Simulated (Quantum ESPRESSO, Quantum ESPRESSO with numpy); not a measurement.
# Rb3SeF (invented, antiperovskite type): band edges, effective masses and transport, part 5 of 5

Aim: where do the bands of Rb3SeF (invented, antiperovskite type) have their extrema, how heavy are electrons and holes, and what Seebeck coefficient follows?

Quantum ESPRESSO 7.5; DFT PBEsol, scalar-relativistic, plane waves, GBRV ultrasoft pseudopotentials.

So far, gap on the ground-state mesh (eV): step 2 (a first look on a coarse mesh) 1.59; step 3 (relaxing cell and atoms, occupations fixed, SCF threshold …) 1.59. The relaxed cell has a = 6.402 Å (conventional setting).

**7. Effective masses**

The curvature is taken from levels at small steps around each extremum, in 13 directions and at two step lengths.

Contents of bands.in:

```
 &control
  verbosity = 'high'
    calculation='bands',
    prefix='x',
    outdir='./tmp',
    pseudo_dir='./pseudo',
 /
 &system
  nbnd = 31
    ibrav=0,
    nat=5,
    ntyp=3,
    ecutwfc=45.0,
    ecutrho=270.0,
    occupations='fixed',
 /
 &electrons
  diago_full_acc = .true.
  diago_thr_init = 1.0d-9
    conv_thr=1.0d-12,
    mixing_beta=0.7,
    electron_maxstep=100,
 /
ATOMIC_SPECIES
 F      18.9984  F.upf
 Se     78.9710  Se.upf
 Rb     85.4678  Rb.upf
CELL_PARAMETERS angstrom
     6.402488798    0.000000000    0.000000000
     0.000000000    6.402488798    0.000000000
     0.000000000    0.000000000    6.402488798
ATOMIC_POSITIONS crystal
 F      0.000000000   0.000000000   0.000000000
 Se     0.500000000   0.500000000   0.500000000
 Rb     0.500000000   0.500000000   0.000000000
 Rb     0.500000000   0.000000000   0.500000000
 Rb     0.000000000   0.500000000   0.500000000
K_POINTS crystal
 106
   0.000000000  0.000000000  0.000000000 1
   0.008151902  0.000000000  0.000000000 1
   0.000000000  0.008151902  0.000000000 1
   0.000000000  0.000000000  0.008151902 1
   0.005764265  0.005764265  0.000000000 1
   0.005764265 -0.005764265  0.000000000 1
   0.005764265  0.000000000  0.005764265 1
   0.005764265  0.000000000 -0.005764265 1
      [... 98 more points cut here ...]
```

Command:

```sh
OMP_NUM_THREADS=1 mpirun -n 4 pw.x -nk 4 -in bands.in > bands.out
```

Log:

```text
[banner, memory and clock lines left out]
Program PWSCF v.7.5

     Atomic positions and unit cell read from directory:
     ./tmp/x.save/

     Message from routine setup:
     using ibrav=0 with symmetry is DISCOURAGED, use correct ibrav instead

     G-vector sticks info

     bravais-lattice index     =            0
     lattice parameter (alat)  =      12.0990  a.u.
     unit-cell volume          =    1771.1000 (a.u.)^3
     number of atoms/cell      =            5
     number of atomic types    =            3
     number of electrons       =        40.00
     number of Kohn-Sham states=           31
     kinetic-energy cutoff     =      45.0000  Ry
     charge density cutoff     =     270.0000  Ry
     Exchange-correlation= SLA  PW   PSX  PSC
                           (   1   4  10   8   0   0   0)

     celldm(1)=  12.098950  celldm(2)=   0.000000  celldm(3)=   0.000000
     celldm(4)=   0.000000  celldm(5)=   0.000000  celldm(6)=   0.000000

     crystal axes: (cart. coord. in units of alat)
               a(1) = (   1.000000   0.000000   0.000000 )
               a(2) = (   0.000000   1.000000   0.000000 )
               a(3) = (   0.000000   0.000000   1.000000 )

     reciprocal axes: (cart. coord. in units 2 pi/alat)
               b(1) = (  1.000000  0.000000  0.000000 )
               b(2) = (  0.000000  1.000000  0.000000 )
               b(3) = (  0.000000  0.000000  1.000000 )

     PseudoPot. # 1 for F  read from file:
     ./pseudo/F.upf
     Pseudo is Ultrasoft, Zval =  7.0
     Using radial grid of  799 points,  4 beta functions with:
                l(1) =   0
                l(2) =   0
                l(3) =   1
                l(4) =   1
     Q(r) pseudized with  8 coefficients,  rinner =    0.950   0.950   0.950

     PseudoPot. # 2 for Se read from file:
     ./pseudo/Se.upf
     Pseudo is Ultrasoft + core correction, Zval =  6.0
     Using radial grid of  877 points,  6 beta functions with:
                l(1) =   0
                l(2) =   0
                l(3) =   1
                l(4) =   1
                l(5) =   2
                l(6) =   2
     Q(r) pseudized with  8 coefficients,  rinner =    1.300   1.300   1.300
                                                       1.300   1.300

     PseudoPot. # 3 for Rb read from file:
     ./pseudo/Rb.upf
     Pseudo is Ultrasoft + core correction, Zval =  9.0
     Using radial grid of  881 points,  6 beta functions with:
                l(1) =   0
                l(2) =   0
                l(3) =   1
                l(4) =   1
                l(5) =   2
                l(6) =   2
     Q(r) pseudized with  8 coefficients,  rinner =    1.900   1.900   1.900
                                                       1.900   1.900

     atomic species   valence    mass     pseudopotential
     F                 7.00    18.99840     F ( 1.00)
     Se                6.00    78.97100     Se( 1.00)
     Rb                9.00    85.46780     Rb( 1.00)

     48 Sym. Ops., with inversion, found

   Cartesian axes

     site n.     atom                  positions (alat units)
         1        F      tau(   1) = (   0.0000000   0.0000000   0.0000000  )
         2        Se     tau(   2) = (   0.5000000   0.5000000   0.5000000  )
         3        Rb     tau(   3) = (   0.5000000   0.5000000   0.0000000  )
         4        Rb     tau(   4) = (   0.5000000   0.0000000   0.5000000  )
         5        Rb     tau(   5) = (   0.0000000   0.5000000   0.5000000  )

   Crystallographic axes

     site n.     atom                  positions (cryst. coord.)
         1        F      tau(   1) = (  0.0000000  0.0000000  0.0000000  )
         2        Se     tau(   2) = (  0.5000000  0.5000000  0.5000000  )
         3        Rb     tau(   3) = (  0.5000000  0.5000000  0.0000000  )
         4        Rb     tau(   4) = (  0.5000000  0.0000000  0.5000000  )
         5        Rb     tau(   5) = (  0.0000000  0.5000000  0.5000000  )

     number of k points=   106
                       cart. coord. in units 2pi/alat
        k(    1) = (   0.0000000   0.0000000   0.0000000), wk =   0.0188679
        k(    2) = (   0.0081519   0.0000000   0.0000000), wk =   0.0188679
        k(    3) = (   0.0000000   0.0081519   0.0000000), wk =   0.0188679
        k(    4) = (   0.0000000   0.0000000   0.0081519), wk =   0.0188679
        k(    5) = (   0.0057643   0.0057643   0.0000000), wk =   0.0188679
        k(    6) = (   0.0057643  -0.0057643   0.0000000), wk =   0.0188679
        [...]

                       cryst. coord.
        k(    1) = (   0.0000000   0.0000000   0.0000000), wk =   0.0188679
        k(    2) = (   0.0081519   0.0000000   0.0000000), wk =   0.0188679
        k(    3) = (   0.0000000   0.0081519   0.0000000), wk =   0.0188679
        k(    4) = (   0.0000000   0.0000000   0.0081519), wk =   0.0188679
        k(    5) = (   0.0057643   0.0057643   0.0000000), wk =   0.0188679
        k(    6) = (   0.0057643  -0.0057643   0.0000000), wk =   0.0188679
        [...]

     Dense  grid:   132931 G-vectors     FFT dimensions: (  64,  64,  64)

     Smooth grid:    72455 G-vectors     FFT dimensions: (  54,  54,  54)

     Dynamical RAM for                 wfc:       4.27 MB

     Dynamical RAM for     wfc (w. buffer):       4.27 MB

     Dynamical RAM for           str. fact:       6.09 MB

     Dynamical RAM for           local pot:       0.00 MB

     Dynamical RAM for          nlocal pot:      11.02 MB

     Dynamical RAM for                qrad:       3.96 MB

     Dynamical RAM for          rho,v,vnew:      12.09 MB

     Dynamical RAM for           G-vectors:       8.16 MB

     Dynamical RAM for          h,s,v(r/c):       0.18 MB

     Dynamical RAM for          <psi|beta>:       0.04 MB

     Dynamical RAM for                 psi:       8.54 MB

     Dynamical RAM for                hpsi:       8.54 MB

     Dynamical RAM for                spsi:       8.54 MB

     Dynamical RAM for      wfcinit/wfcrot:       8.56 MB

     Dynamical RAM for           addusdens:      97.36 MB

     The potential is recalculated from file :
     ./tmp/x.save/charge-density

     negative rho (up, down):  2.130E-01 0.000E+00
     Starting wfcs are   38 randomized atomic wfcs

     Band Structure Calculation
     Davidson diagonalization with overlap

     Computing kpt #:     1  of    27 on this pool

     Computing kpt #:     2  of    27 on this pool

     Computing kpt #:     3  of    27 on this pool

     Computing kpt #:     4  of    27 on this pool

     Computing kpt #:     5  of    27 on this pool

     Computing kpt #:     6  of    27 on this pool

     Computing kpt #:     7  of    27 on this pool

     Computing kpt #:     8  of    27 on this pool

     Computing kpt #:     9  of    27 on this pool

     Computing kpt #:    10  of    27 on this pool

     Computing kpt #:    11  of    27 on this pool

     Computing kpt #:    12  of    27 on this pool

     Computing kpt #:    13  of    27 on this pool

     Computing kpt #:    14  of    27 on this pool

     Computing kpt #:    15  of    27 on this pool

     Computing kpt #:    16  of    27 on this pool

[...]
Computing kpt #:    20  of    27 on this pool
     c_bands:  1 eigenvalues not converged

     Computing kpt #:    21  of    27 on this pool

     Computing kpt #:    22  of    27 on this pool

     Computing kpt #:    23  of    27 on this pool

     Computing kpt #:    24  of    27 on this pool

     Computing kpt #:    25  of    27 on this pool
     c_bands:  1 eigenvalues not converged

     Computing kpt #:    26  of    27 on this pool
     c_bands:  1 eigenvalues not converged

     Computing kpt #:    27  of    27 on this pool

     ethr =  1.00E-09,  avg # of iterations = 89.2

     End of band structure calculation

          k = 0.0000 0.0000 0.0000 (  9045 PWs)   bands (ev):

   -25.7587 -25.7389 -25.7389 -17.8123 -10.0028 -10.0028 -10.0028  -9.9174
    -9.9174  -9.9174  -9.7495  -9.7495  -9.7495  -9.4124   0.3745   0.3745
     0.3745   1.0012   1.0012   1.0012   2.5936   4.8890   4.8890   5.1957
     5.1957   5.1957   7.3093   7.3093   7.3093   7.8066   7.9913

          k = 0.0082 0.0000 0.0000 (  9045 PWs)   bands (ev):

   -25.7587 -25.7389 -25.7389 -17.8123 -10.0029 -10.0028 -10.0028  -9.9175
    -9.9175  -9.9175  -9.7503  -9.7495  -9.7495  -9.4114   0.3745   0.3745
     0.3745   1.0005   1.0012   1.0012   2.5941   4.8890   4.8894   5.1958
     5.1960   5.1960   7.3067   7.3093   7.3093   7.8088   7.9907

          k = 0.0000 0.0082 0.0000 (  9045 PWs)   bands (ev):

   -25.7587 -25.7389 -25.7389 -17.8123 -10.0029 -10.0028 -10.0028  -9.9175
    -9.9175  -9.9175  -9.7503  -9.7495  -9.7495  -9.4114   0.3745   0.3745
     0.3745   1.0005   1.0012   1.0012   2.5941   4.8890   4.8894   5.1958
     5.1960   5.1960   7.3067   7.3093   7.3093   7.8088   7.9907

          k = 0.0000 0.0000 0.0082 (  9045 PWs)   bands (ev):

   -25.7587 -25.7389 -25.7389 -17.8123 -10.0029 -10.0028 -10.0028  -9.9175
    -9.9175  -9.9175  -9.7503  -9.7495  -9.7495  -9.4114   0.3745   0.3745
     0.3745   1.0005   1.0012   1.0012   2.5941   4.8890   4.8894   5.1958
     5.1960   5.1960   7.3067   7.3093   7.3093   7.8088   7.9907

     [... levels at further points cut ...]
          k = 0.0176-0.0176-0.0176 (  9045 PWs)   bands (ev):

   -25.7587 -25.7389 -25.7389 -17.8123 -10.0043 -10.0024 -10.0024  -9.9176
    -9.9176  -9.9173  -9.7603  -9.7494  -9.7494  -9.3996   0.3743   0.3743
     0.3743   0.9965   0.9976   0.9976   2.6009   4.8912   4.8912   5.1983
     5.1985   5.1985   7.2816   7.3050   7.3050   7.8356   7.9833

     XML data file, pseudopotentials, collected wavefunctions
```

Run time: 2.4 min. Hardware: 4 MPI ranks of Arm Neoverse V2, shared host; peak memory 0.17 GiB; 9.5 min of CPU time.

Numbers from this step:

```yaml
gap: 1.592 eV
least_direct_gap_at_the_extrema: 1.592 eV
```

Principal masses from central differences at 0.008 and 0.03 1/Å; none where several bands meet, where no mass tensor could be fitted or where the gap at the point is too small for a parabola; 0.04 and 0.08 1/Å away from Γ, extrapolated to zero step, since the plane-wave count jumps with k. Band extrema:

```csv
band,point,k1,k2,k3,valleys in the zone,degeneracy,E - E_VBM (eV),direct gap there (eV),m1 (m_e),m2 (m_e),m3 (m_e),DOS mass of one valley (m_e),conductivity mass (m_e),non-parabolicity (1/eV)
conduction,Γ,0,0,0,1,1,1.592,1.592,0.47,0.47,0.47,0.47,0.47,-
valence,Γ,0,0,0,1,3,0,1.592,-,-,-,-,-,-
```

Cartesian directions of the cell. Directional masses, by row:

```csv
band,point,branch from the edge,offset from the edge (eV),m along 100 (m_e),m along 010 (m_e),m along 001 (m_e),m along 110 (m_e),m along 101 (m_e),m along 011 (m_e),m along 111 (m_e)
conduction,Γ,1,0,0.47,0.47,0.47,0.47,0.47,0.47,0.47
valence,Γ,1,0,4.05,4.05,4.05,4.05,4.05,4.05,0.957
valence,Γ,2,0,4.05,4.05,4.05,0.694,0.694,0.694,0.957
valence,Γ,3,0,0.335,0.335,0.335,0.559,0.559,0.559,0.722
```

Band alignment, in eV, zero at the valence-band maximum:

```csv
,energy (eV)
conduction Γ,1.59
valence Γ,0.00
valence Γ,0.00
valence Γ,0.00
```

The refined gap is 1.592 eV, within a few meV of the value on the ground-state mesh. The valence top is threefold here, which spin–orbit coupling would split.

**8. Transport from the interpolated bands**

The bands are interpolated by star functions and summed on a fine mesh. With rigid bands and one relaxation time τ, the Seebeck coefficient is free of τ and the conductivities scale with it.

This step: DFT PBEsol, scalar-relativistic, plane waves, GBRV ultrasoft pseudopotentials (Quantum ESPRESSO with numpy post-processing).

This step gave:

```yaml
hole_density_of_states_mass_at_300_k: 4.39 m_e, all valleys
electron_density_of_states_mass_at_300_k: 0.522 m_e, all valleys; rough where light
gap_used: 1.592 eV
```

Rigid bands, constant relaxation time; rows that the mesh does not resolve are left out; x, y and z agree. Transport, by row, the first 40 of 48 rows:

```csv
T (K),"doping (cm^-3, + holes)",mu - E_VBM (eV),S x (uV/K),sigma/tau x (1/(Ω m s)),kappa_e/tau x (W/(m K s)),S² sigma/tau x (W/(m K² s)),"R_H, B along z (cm³/C)",Lorenz number (1e-8 V²/K²),conductivity mass (m_e),minority/majority carriers,mean S with tau ~ 1/DOS (uV/K)
300,-1.00e21,2.206,-18.8,4.01e19,2.92e14,1.42e10,-0.00616,2.43,0.703,2.00e-38,-9.9
300,-3.00e20,1.898,-33.4,1.45e19,1.04e14,1.61e10,-0.0207,2.38,0.584,1.00e-32,-13.5
300,-1.00e20,1.741,-66.5,5.39e18,3.61e13,2.38e10,-0.0624,2.23,0.523,1.30e-29,-41.7
300,-3.00e19,1.651,-133.7,1.66e18,1.01e13,2.97e10,-0.208,2.02,0.508,1.40e-27,-100.6
300,-1.00e19,1.604,-215.5,5.53e17,3.15e12,2.57e10,-0.624,1.9,0.509,2.60e-26,-176.5
300,-3.00e18,1.566,-314.3,1.65e17,9.16e11,1.63e10,-2.08,1.85,0.511,3.80e-25,-272.3
300,-1.00e18,1.535,-407.5,5.51e16,3.02e11,9.15e9,-6.26,1.83,0.512,3.70e-24,-364.6
300,-1.00e17,1.475,-605.3,5.51e15,3.01e10,2.02e9,-62.6,1.82,0.512,3.80e-22,-561.9
300,1.00e17,0.2002,899.9,2.40e15,1.44e10,1.95e9,23.4,2,1.17,3.90e-22,827.6
300,1.00e18,0.1406,701.6,2.40e16,1.44e11,1.18e10,2.34,2,1.17,3.90e-24,629.2
300,3.00e18,0.1121,607,7.22e16,4.34e11,2.66e10,0.778,2,1.17,4.30e-25,534.6
300,1.00e19,0.0807,503.5,2.41e17,1.45e12,6.10e10,0.231,2,1.17,3.80e-26,431.2
300,3.00e19,0.0515,409.5,7.24e17,4.35e12,1.22e11,0.075,2,1.17,4.10e-27,337.3
300,1.00e20,0.0177,308.5,2.43e18,1.46e13,2.32e11,0.0204,2,1.16,3.30e-28,236.8
300,3.00e20,-0.0176,221.2,7.39e18,4.39e13,3.62e11,0.00517,1.98,1.14,2.80e-29,153
300,1.00e21,-0.068,136.8,2.44e19,1.39e14,4.56e11,6.19e-4,1.91,1.16,1.20e-30,93.2
600,-1.00e21,2.202,-37.1,4.00e19,5.77e14,5.52e10,-0.00618,2.4,0.704,2.40e-19,-18
600,-3.00e20,1.889,-66.6,1.42e19,1.94e14,6.30e10,-0.0207,2.28,0.595,3.30e-16,-32.6
600,-1.00e20,1.726,-121.5,5.22e18,6.39e13,7.71e10,-0.0626,2.04,0.54,2.30e-14,-82.5
600,-3.00e19,1.619,-208,1.61e18,1.82e13,6.98e10,-0.208,1.88,0.524,6.10e-13,-165
600,-1.00e19,1.549,-297.4,5.42e17,5.91e12,4.79e10,-0.625,1.82,0.52,7.20e-12,-252.5
600,-3.00e18,1.482,-399.3,1.63e17,1.75e12,2.59e10,-2.08,1.8,0.52,8.80e-11,-353.6
600,-1.00e18,1.424,-493.4,5.43e16,5.83e11,1.32e10,-6.25,1.79,0.519,8.10e-10,-447.4
600,-1.00e17,1.304,-691.6,5.43e15,5.82e10,2.60e9,-62.5,1.79,0.519,8.20e-8,-645.5
600,1.00e17,0.4605,981,2.31e15,1.94e10,2.23e9,10.2,1.4,1.22,8.20e-8,946.5
600,1.00e18,0.3414,782.5,2.31e16,1.94e11,1.42e10,1.02,1.4,1.22,8.20e-10,748.1
600,3.00e18,0.2846,687.9,6.94e16,5.82e11,3.29e10,0.341,1.4,1.22,9.10e-11,653.5
600,1.00e19,0.2222,584.2,2.31e17,1.94e12,7.90e10,0.102,1.4,1.22,8.20e-12,550
600,3.00e19,0.1649,489.6,6.94e17,5.82e12,1.66e11,0.0335,1.4,1.22,9.00e-13,456
600,1.00e20,0.1012,386.3,2.31e18,1.94e13,3.45e11,0.00966,1.4,1.22,7.90e-14,354.5
600,3.00e20,0.0401,292.7,6.90e18,5.77e13,5.91e11,0.00289,1.39,1.22,8.10e-15,266.3
600,1.00e21,-0.0365,191.8,2.26e19,1.89e14,8.30e11,6.49e-4,1.4,1.25,5.50e-16,182.4
900,-1.00e21,2.194,-54.8,3.99e19,8.40e14,1.20e11,-0.0062,2.34,0.707,7.10e-13,-26.4
900,-3.00e20,1.874,-98,1.39e19,2.73e14,1.33e11,-0.0208,2.18,0.608,1.50e-10,-54.4
900,-1.00e20,1.7,-164.6,5.02e18,8.92e13,1.36e11,-0.0627,1.97,0.561,4.20e-9,-117.2
900,-3.00e19,1.57,-257.3,1.55e18,2.59e13,1.03e11,-0.209,1.86,0.545,7.30e-8,-208.1
900,-1.00e19,1.474,-348.8,5.21e17,8.54e12,6.34e10,-0.627,1.82,0.54,7.60e-7,-298.8
900,-3.00e18,1.377,-451.4,1.57e17,2.55e12,3.19e10,-2.09,1.81,0.539,8.90e-6,-401.1
900,-1.00e18,1.291,-545.6,5.23e16,8.55e11,1.56e10,-6.27,1.82,0.539,8.10e-5,-495.3
900,-1.00e17,1.112,-736.2,5.29e15,1.59e11,2.87e9,-61.7,3.33,0.537,0.008,-692.6
```

Mean of the diagonal. Seebeck coefficient against p-type doping:

```csv
p-type doping (cm^-3),300 K (μV/K),600 K (μV/K),900 K (μV/K)
1.0e17,900,981,968
1.0e18,702,782,811
3.0e18,607,688,717
1.0e19,504,584,613
3.0e19,410,490,518
1.0e20,308,386,415
3.0e20,221,293,320
1.0e21,137,192,215
```

The density of states has structure finer than the step of the table below, so its rows give means over 0.2 eV, whole bins alone (the curve runs from -1.5 to 3.08 eV). Peaks (eV: height): -0.62: 122.

The density of states by energy, zero at the valence-band maximum; means over each step:

```csv
energy (eV),density of states (states/eV/cell)
-1.2,0
-1.0,5.51
-0.8,8.25
-0.6,32.0
-0.4,4.76
-0.2,7.47
0.0,2.01
0.2,0
0.4,0
0.6,0
0.8,0
1.0,0
1.2,0
1.4,0
1.6,0.0767
1.8,0.314
2.0,0.537
2.2,0.758
2.4,0.961
2.6,1.16
2.8,1.33
```

Settings: bands on 8×8×8 points, 274 star functions (5 a point), sums on 55×55×55; no shift of the gap.

The thermal density-of-states mass of electrons, 0.52 mₑ, agrees with 0.47 mₑ from the curvature and the valley count.

**9. What came out**

```
gap                                                      : 1.592 eV, direct
valence-band maximum                                     : Γ
conduction-band minimum                                  : Γ
electron masses (mₑ)                                     : 0.47, 0.47, 0.47
hole masses along [100], from the top branch down (mₑ)   : 4.05, 4.05, 0.335
hole masses along [111], from the top branch down (mₑ)   : 0.957, 0.957, 0.722
Seebeck coefficient at 300 K, n-type 1e19 cm⁻³ (x, y, z) : -216, -216, -216 µV/K
Seebeck coefficient at 300 K, p-type 1e19 cm⁻³ (x, y, z) : 504, 504, 504 µV/K
```

Rb3SeF (invented, antiperovskite type) has a direct gap of 1.59 eV at this level, from Γ to Γ, with conductivity masses of 0.47 mₑ (from the curvature) for electrons and 1.2 mₑ (thermal average) for holes. The conduction valley is nearly isotropic. The valence top is 3-fold degenerate, so holes have several branches whose masses depend on direction. Spin–orbit coupling, left out here, would split a branch off, which lowers the hole density of states and the p-type Seebeck coefficient. At 1e20 cm⁻³ and 300 K the power factor over τ is larger for holes, by a factor of 9.7; equal relaxation times are assumed, which favours heavy bands. Between 1e17 and 1e18 cm⁻³ the Seebeck coefficient of holes falls by 198 µV/K, the (k/e) ln 10 = 198 µV/K a decade of a non-degenerate gas. Semilocal functionals usually give gaps that are too small, and light masses that are too light along with them. Spin–orbit coupling is left out, which can shift and split bands of the heavier elements. The structure was built on a prototype and is not known to exist; its stability against other structures was not tested. A zone-centre mode is imaginary: this structure is unstable and would distort.

[Launcher and loader lines and one remark on files are left out of these logs.]

[Logs are printed without paths, hosts, clocks, repeated set-up lines and the standing remarks that a program may print on its own settings, such as how far it seeks lower states.]

[Hosts, paths, dates, database ids (printed as entryN), source tags and the programs' standing remarks are cut or masked in the printed files.]
